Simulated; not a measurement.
# Random alloy of the tetragonal HfO2 with Si on Hf sites line, x = 0.1875 (96 atoms): geometry optimisation

How does random alloy of the tetragonal HfO2 with Si on Hf sites line, x = 0.1875 (96 atoms) relax, and what do bonds, charges and levels look like afterwards?

Main program and level: unnamed code; Kohn-Sham DFT, PBE, PAW (set soft_2), plane waves.

### Step 1. The structure

The cell holds 96 atoms: 26 Hf, 64 O and 6 Si. Its edges and angles: a = 10.020 Å, b = 10.020 Å, c = 10.322 Å, α = 90.0°, β = 90.0°, γ = 90.0°. It derives from HfO2 (tetragonal HfO2 with Si on Hf sites) and SiO2, repeated 2×2×2. Tetragonal HfO2 with Si on Hf sites: 96 atoms, 6 of 32 Hf sites given to Si at random, cell and internal coordinates interpolated linearly between the end members (Vegard's rule); not relaxed, displaced by a Gaussian of 0.02 Å. Lattice constants are starting values near those of PBE.

What the set-up can't give: The host structure and its lattice constant were typed by rule, without a check against the phase diagram. Spin–orbit coupling is left out, which matters for the levels of the heavy elements.

### Step 2. Single point at the start

The forces at the start show how far the geometry lies from a minimum of this functional.

input.yaml reads:

```yaml
crystal:
  lattice:
    - [10.02043, 0.0, 0.0]
    - [0.0, 10.02043, 0.0]
    - [0.0, 0.0, 10.32235]
  atoms:
    - { symbol: Hf, position: [0.25324, 0.37378, 0.12398] }
    - { symbol: Hf, position: [0.24786, 0.12673, 0.37054] }
    - { symbol: O, position: [0.12848, 0.99848, 0.02562] }
    - { symbol: O, position: [0.1245, 0.00292, 0.27101] }
    - { symbol: O, position: [0.37436, 0.99923, 0.4772] }
    - { symbol: O, position: [0.3728, 0.99966, 0.2233] }
    - { symbol: Si, position: [8.0e-05, 0.12616, 0.12287] }
    - { symbol: Hf, position: [0.00228, 0.3768, 0.37597] }
    - { symbol: O, position: [0.3768, 0.24864, 0.02476] }
    - { symbol: O, position: [0.37313, 0.24947, 0.27603] }
    - { symbol: O, position: [0.12362, 0.24921, 0.47367] }
    - { symbol: O, position: [0.12331, 0.24866, 0.22498] }
    - { symbol: Hf, position: [0.24777, 0.37547, 0.62822] }
    - { symbol: Si, position: [0.25148, 0.12462, 0.87328] }
    - { symbol: O, position: [0.12351, 0.00338, 0.5251] }
    - { symbol: O, position: [0.12373, 0.00038, 0.77907] }
    - { symbol: O, position: [0.37524, 0.00123, 0.97558] }
    - { symbol: O, position: [0.3743, 0.99772, 0.72432] }
    - { symbol: Hf, position: [0.99958, 0.12617, 0.62663] }
    - { symbol: Hf, position: [0.00186, 0.37557, 0.87671] }
    - { symbol: O, position: [0.37349, 0.2525, 0.52599] }
    - { symbol: O, position: [0.37441, 0.25098, 0.77485] }
    - { symbol: O, position: [0.12726, 0.25303, 0.97923] }
    - { symbol: O, position: [0.12221, 0.24712, 0.72402] }
    - { symbol: Hf, position: [0.25032, 0.87675, 0.12561] }
    - { symbol: Hf, position: [0.24596, 0.62439, 0.3766] }
    - { symbol: O, position: [0.12546, 0.50152, 0.02457] }
    - { symbol: O, position: [0.1246, 0.50037, 0.27579] }
    - { symbol: O, position: [0.3754, 0.50024, 0.4737] }
    - { symbol: O, position: [0.37575, 0.50024, 0.22719] }
    - { symbol: Si, position: [0.00239, 0.62537, 0.12427] }
    - { symbol: Hf, position: [0.99873, 0.87585, 0.37515] }
    - { symbol: O, position: [0.37431, 0.75009, 0.0238] }
    - { symbol: O, position: [0.37639, 0.74911, 0.27737] }
    - { symbol: O, position: [0.12581, 0.75118, 0.47288] }
    - { symbol: O, position: [0.12534, 0.75148, 0.22315] }
    - { symbol: Hf, position: [0.24947, 0.87507, 0.62234] }
    - { symbol: Hf, position: [0.25063, 0.62669, 0.87333] }
    - { symbol: O, position: [0.1257, 0.49738, 0.52493] }
    - { symbol: O, position: [0.12178, 0.50224, 0.77579] }
    - { symbol: O, position: [0.37495, 0.49845, 0.97747] }
    - { symbol: O, position: [0.37893, 0.49629, 0.7274] }
    - { symbol: Hf, position: [0.00325, 0.62567, 0.62268] }
    - { symbol: Si, position: [0.00172, 0.87464, 0.87383] }
    - { symbol: O, position: [0.37254, 0.7511, 0.52654] }
    - { symbol: O, position: [0.37376, 0.75104, 0.77278] }
    - { symbol: O, position: [0.1266, 0.75009, 0.97464] }
    - { symbol: O, position: [0.1248, 0.75173, 0.72645] }
    - { symbol: Hf, position: [0.75106, 0.37527, 0.12515] }
    - { symbol: Hf, position: [0.75123, 0.12546, 0.37632] }
    - { symbol: O, position: [0.62438, 0.99514, 0.02701] }
    - { symbol: O, position: [0.62937, 0.00088, 0.27481] }
    - { symbol: O, position: [0.87473, 0.99976, 0.47503] }
    - { symbol: O, position: [0.87276, 0.99897, 0.22307] }
    - { symbol: Hf, position: [0.5005, 0.12441, 0.12596] }
    - { symbol: Si, position: [0.49965, 0.37697, 0.37541] }
    - { symbol: O, position: [0.87937, 0.24622, 0.02375] }
    - { symbol: O, position: [0.8768, 0.25505, 0.27452] }
    - { symbol: O, position: [0.62509, 0.24955, 0.47758] }
    - { symbol: O, position: [0.62443, 0.25136, 0.22438] }
    - { symbol: Si, position: [0.74746, 0.37563, 0.62597] }
    - { symbol: Hf, position: [0.75258, 0.12478, 0.8738] }
    - { symbol: O, position: [0.62612, 0.00048, 0.52554] }
    - { symbol: O, position: [0.62485, 0.00232, 0.77572] }
    - { symbol: O, position: [0.8788, 0.00222, 0.97628] }
    - { symbol: O, position: [0.87175, 0.0012, 0.72581] }
    - { symbol: Hf, position: [0.50162, 0.12708, 0.62422] }
    - { symbol: Hf, position: [0.50164, 0.37388, 0.87879] }
    - { symbol: O, position: [0.87234, 0.24649, 0.5218] }
    - { symbol: O, position: [0.87322, 0.24777, 0.77879] }
    - { symbol: O, position: [0.62435, 0.24732, 0.97716] }
    - { symbol: O, position: [0.62383, 0.24753, 0.7267] }
    - { symbol: Hf, position: [0.75124, 0.87413, 0.12773] }
    - { symbol: Hf, position: [0.75026, 0.62823, 0.37597] }
    - { symbol: O, position: [0.62811, 0.50022, 0.02264] }
    - { symbol: O, position: [0.62989, 0.49891, 0.27461] }
    - { symbol: O, position: [0.8736, 0.49959, 0.47547] }
    - { symbol: O, position: [0.8754, 0.50132, 0.22847] }
    [... 12 atom lines left out ...]
    - { symbol: Hf, position: [0.50167, 0.62808, 0.62647] }
    - { symbol: Hf, position: [0.50177, 0.87325, 0.87332] }
    - { symbol: O, position: [0.87212, 0.75246, 0.52451] }
    - { symbol: O, position: [0.87779, 0.74844, 0.77415] }
    - { symbol: O, position: [0.62519, 0.75184, 0.97512] }
    - { symbol: O, position: [0.62542, 0.75003, 0.72534] }
kpoints:
  mp_grid: { grid: [2, 2, 2] }
hamiltonian:
  xc: pbe
scf:
  occupations: { method: fermi_dirac, width: 0.025 }
output:
  forces: true
```

Launch:

```sh
> dft run input.yaml --threads 6 --pin off --max-ram 102400MiB --backend cuda --events-out ev --progress --plain --runs-dir out
```

Numbers of over 12 decimals in the logs are rounded to 6 here.

Log:

```text
Engine: dft, x86_64-unknown-linux-gnu
Pseudopotentials: kind: paw
Pseudopotential: Hf, paw, valence charge 26, recommended cutoff 420 eV (normal), Hf.paw
Pseudopotential: O, paw, valence charge 6, recommended cutoff 420 eV (normal), O.paw
Pseudopotential: Si, paw, valence charge 4, recommended cutoff 420 eV (normal), Si.paw
[... 5 lines on functional and potentials left out ...]
concurrent solve slots: 4 of 6 are kept, ahead of what memory takes: no pass of the eigensolver takes more rounds on 4
device memory: the entry about to start is reckoned to put 17.1 GiB on a device that reports 78.6 GiB free
GPU FFT provider: cuFFT
GPU libraries: cuBLAS 13.8.2, cuFFT 12.4.0, cuSOLVER 12.3.4
Crystal: 96 atoms, lattice volume = 1036.457 Å³
Basis set: ecut = 420 eV, 20231 PW (Γ), exchange–correlation on 144×144×144 points (8 copies of the dense FFT grid, shifted against one another)
Bands: 638, of which v1, the nominal top of the filled ones, is band 542 counted from 1 (541 counted from 0)
Symmetry: 1 space group operations
Space group: P1 (ITA 1), of the structure as read, at distance tolerance 1.0e-4 Å
k-points: 8
[... 7 lines on functional and potentials left out ...]
Initial density: superposition of atomic densities (neutral atoms: chi_scale 0, normalization atom), corrected by the library's trained network
Initial wavefunctions: pseudopotential atomic-orbital guess
GPU buffer pool allocated for 373248 grid points (all kernels)
GPU transforms: local potential and band sums: pruned to the plane-wave sphere, on 72×72×72
Functional: x = pbe(κ = 0.804, μ = 0.219515), c = pbe(β = 0.066725)
SCF iter   1: F=—  HF=-449013.981569 eV  |F-HF|=—  |Δ(HF+E_count)|=         —  Δρ=4.76e-3  dr2=2.38e-1  ethr=1.77e-3  ⟨swp⟩=5.9  Hψ=15636  notcnv=0  defer=566
preconditioner: auto → Resta (q_TF=auto, 2.749 Å⁻¹)  ε∞=5.6  [insulator: Δε(μ)=2.486 eV  Ē_g=17.235 eV  σ=0.025 eV  W_gap=1.00  n_scr=372 (ndim 8)  ℏωp=37.1 eV  f_vac=0.049  D(μ)=0.00/eV (n_scr^D=0)  ε∞_Penn≈5.6]
SCF iter   2: F=—  HF=-449013.956882 eV  |F-HF|=—  |Δ(HF+E_count)|=   2.47e-2  Δρ=2.44e-3  dr2=4.54e-2  ethr=2.20e-5  ⟨swp⟩=2.0  Hψ=9417  notcnv=0  defer=720
SCF iter   3: F=—  HF=-449013.960012 eV  |F-HF|=—  |Δ(HF+E_count)|=   3.13e-3  Δρ=9.97e-4  dr2=1.25e-2  ethr=4.18e-6  ⟨swp⟩=2.0  Hψ=7916  notcnv=0  defer=640
automatic band count: iteration 3 solves 628 bands in place of 638: the levels show a gap, and the empty bands left out lie too high to hold charge; the band table lists the bands solved (type scf.n_extra_bands for more)
SCF iter   4: F=—  HF=-449013.963639 eV  |F-HF|=—  |Δ(HF+E_count)|=   3.63e-3  Δρ=2.84e-4  dr2=8.33e-4  ethr=1.16e-6  ⟨swp⟩=2.0  Hψ=7869  notcnv=0  defer=640
SCF iter   5: F=—  HF=-449013.954033 eV  |F-HF|=—  |Δ(HF+E_count)|=   9.61e-3  Δρ=1.75e-4  dr2=3.01e-4  ethr=7.69e-8  ⟨swp⟩=2.0  Hψ=7888  notcnv=0  defer=640
SCF iter   6: F=—  HF=-449013.954046 eV  |F-HF|=—  |Δ(HF+E_count)|=   1.31e-5  Δρ=5.32e-5  dr2=2.74e-5  ethr=2.77e-8  ⟨swp⟩=2.0  Hψ=7888  notcnv=0  defer=640
SCF iter   7: F=—  HF=-449013.960490 eV  |F-HF|=—  |Δ(HF+E_count)|=   6.44e-3  Δρ=2.77e-5  dr2=7.50e-6  ethr=2.53e-9  ⟨swp⟩=2.0  Hψ=8720  notcnv=0  defer=640
SCF iter   8: F=—  HF=-449013.960493 eV  |F-HF|=—  |Δ(HF+E_count)|=   3.34e-6  Δρ=1.05e-5  dr2=1.26e-6  ethr=6.92e-10  ⟨swp⟩=2.0  Hψ=8720  notcnv=0  defer=640
SCF iter   9: F=—  HF=-449013.960494 eV  |F-HF|=—  |Δ(HF+E_count)|=   7.69e-7  Δρ=7.34e-6  dr2=4.96e-7  ethr=1.16e-10  ⟨swp⟩=2.0  Hψ=8536  notcnv=0  defer=640
SCF iter  10: F=-449013.960494 eV  HF=-449013.960494 eV  |F-HF|=2.90e-8  |Δ(HF+E_count)|=   2.64e-8  Δρ=1.78e-6  dr2=3.16e-8  ethr=9.23e-12  ⟨swp⟩=3.1  Hψ=19702  notcnv=0
SCF 1 converged in 10 iterations: F = -449013.960494 eV  dr2 = 3.16e-8
  greatest PAW one-centre occupation: 0.999 electrons in one spin orbital (limit 2), on the Hf atom at site 90 (counted from 0), in its partial waves of l = 0
SCF converged after 10 iterations
Free energy (F): -449013.960494 eV
Harris-Foulkes:  -449013.960494 eV  (|F-HF|=2.90e-8)
Internal energy: -449013.960494 eV  (E = F + TS)
E sigma→0 (E₀):  -449013.960494 eV
Fermi energy:    15.031639 eV
--- Per-component energies (eV) ---
  E_band       = 453.886760
  E_kinetic    = 22455.010446
  E_local      = -173646.994487  (includes V_loc(G=0)·N_el)
  E_nonlocal   = -29116.485813
  E_hartree    = 79633.716088
  E_xc         = -12864.765556
  E_vxc        = -13246.027076  (∫ρ·V_xc dr)
  E_paw        = -193302.012835  (= ΣΔE_a)
  E_vpaw       = 34740.803473  (= ΣTr[D̂ρ^β])
  E_aug_tail   = 0.159195  (compensation charges beyond the density's cutoff)
  E_ewald      = -142172.587532
  E_smearing   = -0.000000  (= −TS)
  E_closure    = 0.000000  (closes the sum)
  Σ components = -449013.960494   (vs F -449013.960494, Δ=0.00e0)
--- Forces (eV/Å), atoms counted from 1 ---
  atom   1  Hf    -0.07083080     0.01444829     0.24276515
  atom   2  Hf    -0.10244596    -0.61730673     1.15148332
  atom   3  O     -2.35363548     2.52829795     0.44465446
  atom   4  O     -0.51651554    -0.50716390     0.24365930
  atom   5  O      0.00676915     0.09321081    -0.59437399
  atom   6  O      0.63134619     0.28815744     0.60194614
  atom   7  Si     0.21668466    -0.31040351    -0.34992322
  atom   8  Hf    -0.94354041    -0.03042103    -0.19049744
  atom   9  O     -0.19118023     0.07896793    -0.12717664
  atom  10  O      2.12982260     2.31533501     0.81267877
  atom  11  O      0.03917098     0.05538774     0.28231796
  atom  12  O     -1.49703634    -1.63571367    -1.53748853
  atom  13  Hf     0.85958074    -0.68443528    -0.26808689
  atom  14  Si     0.07952663    -0.37687490     0.61466228
[...]
atom  95  O     -0.01322993    -0.27614045     0.14156158
  atom  96  O      0.07629755     0.30914493     0.55315525
  max |Σ_I F_I| component: 2.83e-5 eV/Å
```

Elapsed: 9 s, on 1 × NVIDIA H100 80GB HBM3 with 6 threads of AMD EPYC 7R13 (Zen 3), shared host; peak memory 1.3 GiB.

In the SCF lines HF is the Harris–Foulkes energy and dr2 the Hartree energy of the density residual, in eV; the loop may stop once dr2 is under the threshold and the program's other checks hold. Hψ counts applications of the Hamiltonian.

That memory is the host's; the program planned up to 17.1 GiB on the GPU.

Read from the output:

| Quantity | Value |
| --- | --- |
| free energy | -449013.9605 eV |
| free energy per atom | -4677.2288 eV/atom |
| SCF cycles | 10 |
| r.m.s. force component | 0.9655 eV/Å |
| longest force | 3.624 eV/Å |
| Fermi energy | 15.03 eV |

The r.m.s. force component of 0.97 eV/Å sets the starting point.

Length of the force by element:

```tsv
element	coordination	atoms	mean length of the force (eV/Å)	spread	least	most
Hf	all	26	0.866	0.367	0.175	1.49
O	all	64	1.50	1.25	0.0434	3.62
Si	all	6	0.559	0.143	0.343	0.725
```

[end of part 1 of 4]

[Logs are printed without paths, hosts, clocks, repeated set-up lines and the standing remarks that a program may print on its own settings, such as how far it seeks lower states.]

[Hosts, paths, dates, database ids (printed as entryN), source tags and the programs' standing remarks are cut or masked in the printed files.]
